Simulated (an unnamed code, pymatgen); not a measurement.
# LuCo₃N: diffraction from a script

Aim: the powder lines of LuCo3N, from the structure by a short script. A made-up structure: cell and coordinates come from a PBEsol relaxation of a made-up starting structure.

Library: pymatgen 2026.9.24; kinematic powder neutron diffraction, constant wavelength, bound coherent scattering lengths of natural elements, Lorentz factor 1/(sin² θ cos θ), nuclear scattering alone.

## Run 1: neutrons of λ = 1.622 Å

File sample.cif:

```cif
data_sample
_cell_length_a 3.84623
_cell_length_b 3.84623
_cell_length_c 3.84623
_cell_angle_alpha 90.0000
_cell_angle_beta 90.0000
_cell_angle_gamma 90.0000
_space_group_name_H-M_alt 'Pm-3m'
_space_group_IT_number 221
loop_
_space_group_symop_operation_xyz
  'x,y,z'
  '-x,-y,-z'
  '-y,x,z'
  'y,-x,-z'
  '-x,-y,z'
  'x,y,-z'
  'y,-x,z'
  '-y,x,-z'
  'x,-y,-z'
  '-x,y,z'
  '-y,-x,-z'
  'y,x,z'
  '-x,y,-z'
  'x,-y,z'
  'y,x,-z'
  '-y,-x,z'
  'z,x,y'
  '-z,-x,-y'
  'z,-y,x'
  '-z,y,-x'
  'z,-x,-y'
  '-z,x,y'
  'z,y,-x'
  '-z,-y,x'
  '-z,x,-y'
  'z,-x,y'
  '-z,-y,-x'
  'z,y,x'
  '-z,-x,y'
  'z,x,-y'
  '-z,y,x'
  'z,-y,-x'
  'y,z,x'
  '-y,-z,-x'
  'x,z,-y'
  '-x,-z,y'
  '-y,z,-x'
  'y,-z,x'
  '-x,z,y'
  'x,-z,-y'
  '-y,-z,x'
  'y,z,-x'
  '-x,-z,-y'
  'x,z,y'
  'y,-z,-x'
  '-y,z,x'
  'x,-z,y'
  '-x,z,-y'
loop_
_atom_site_label
_atom_site_type_symbol
_atom_site_fract_x
_atom_site_fract_y
_atom_site_fract_z
_atom_site_occupancy
  Lu1 Lu 0.000000 0.000000 0.000000 1
  Co1 Co 0.500000 0.500000 0.000000 1
  N1 N 0.500000 0.500000 0.500000 1
```

Contents of run.py:

```python
from pymatgen.analysis.diffraction.neutron import NDCalculator
from pymatgen.core import Structure

s = Structure.from_file("sample.cif")
print(s.composition.formula, "|", len(s), "sites | density %.3f g/cm^3" % s.density)
calc = NDCalculator(wavelength=1.622)
pat = calc.get_pattern(s, two_theta_range=(0, 150))
print("two_theta,d_spacing,intensity,reflections")
for tt, d, i, hkls in zip(pat.x, pat.d_hkls, pat.y, pat.hkls):
    if i < 0.1:
        continue
    print(f"{tt:.3f},{d:.4f},{i:.2f}," + " ".join("(" + " ".join(map(str, h["hkl"])) + ")x%d" % h["multiplicity"] for h in hkls))
```

```console
$ python run.py
```

```text
Lu1 Co3 N1 | 5 sites | density 10.675 g/cm^3
two_theta,d_spacing,intensity,reflections
24.345,3.8462,6.34,(1 0 0)x6
34.698,2.7197,59.81,(1 1 0)x12
42.841,2.2206,3.89,(1 1 1)x8
49.885,1.9231,45.89,(2 0 0)x6
56.262,1.7201,5.62,(2 1 0)x24
62.194,1.5702,44.45,(2 1 1)x24
73.224,1.3598,51.83,(2 2 0)x12
78.480,1.2821,4.45,(2 2 1)x24 (3 0 0)x6
83.639,1.2163,30.64,(3 1 0)x24
88.746,1.1597,4.15,(3 1 1)x24
93.844,1.1103,27.08,(2 2 2)x8
98.973,1.0668,2.94,(3 2 0)x24
104.175,1.0279,53.09,(3 2 1)x48
115.007,0.9616,19.36,(4 0 0)x6
120.774,0.9328,5.90,(4 1 0)x24 (3 2 2)x24
126.910,0.9066,42.58,(4 1 1)x24 (3 3 0)x12
133.589,0.8824,4.35,(3 3 1)x24
141.115,0.8600,100.00,(4 2 0)x24
```

It took 1.2 s on 4 threads of Arm Neoverse V2 (shared host), peak memory 0.16 GiB.

18 lines are printed; the strongest is 420 at 141.12° (d = 0.860 Å).

**Reading.** The cell of run 1 is cubic, Pm-3m. In the true structure no condition holds for general hkl: the lattice is primitive. The space group sets no further condition on zones or rows. Absences alone leave P23, Pm-3, P432, P-43m and Pm-3m; intensities must choose among them.

[Logs are printed without paths, hosts, clocks, repeated set-up lines and the standing remarks that a program may print on its own settings, such as how far it seeks lower states.]

[A formula made up here can match a known compound.]
